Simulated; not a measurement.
# Calculated records

```xyz
4
Lattice="4.207 0.000 0.000 -2.103 3.643 0.000 0.000 0.000 38.076" Properties=species:S:1:pos:R:3 subject="The honeycomb InP bilayer (AB) between two gates" method="plane-wave DFT, PBE-D3(BJ), built-in PAW (and 1 further level or step)" program="unnamed code" settings_of_one_run="cutoff 420 eV, 42×42×1 k-mesh, Fermi-Dirac occupations, smearing width 0.02585 eV, 2 layers, stack honeycomb InP bilayer (AB), gates two, opposite, displacement field 0, PAW set soft 2, distance from the layer to a gate 5 Å" cost="9 runs, 23 min in all on 4 threads of Arm Neoverse V2, shared host (the runs of this entry)" notes="Spin-orbit coupling is left out, which matters for the bands of elements this heavy." gap_with_uncharged_gates="0.931 eV" electrostatic_distance_between_the_gates="7.70 Å" geometric_distance_between_the_gates="14.0 Å" gap_at_3p62_v_nm="0.990 eV"
P     2.103    1.214   17.050
In    0.000    2.429   17.572
P     0.000    0.000   20.518
In    2.103    1.214   21.026
```

[Logs are printed without paths, hosts, clocks, repeated set-up lines and the standing remarks that a program may print on its own settings, such as how far it seeks lower states.]

[Hosts, paths, dates, database ids (printed as entryN), source tags and the programs' standing remarks are cut or masked in the printed files.]

[Maps of the electrostatic potential energy from the program leave out the sawtooth potential of an applied field or a dipole correction, so their vacuum need not be flat; planar profiles and work functions include it.]
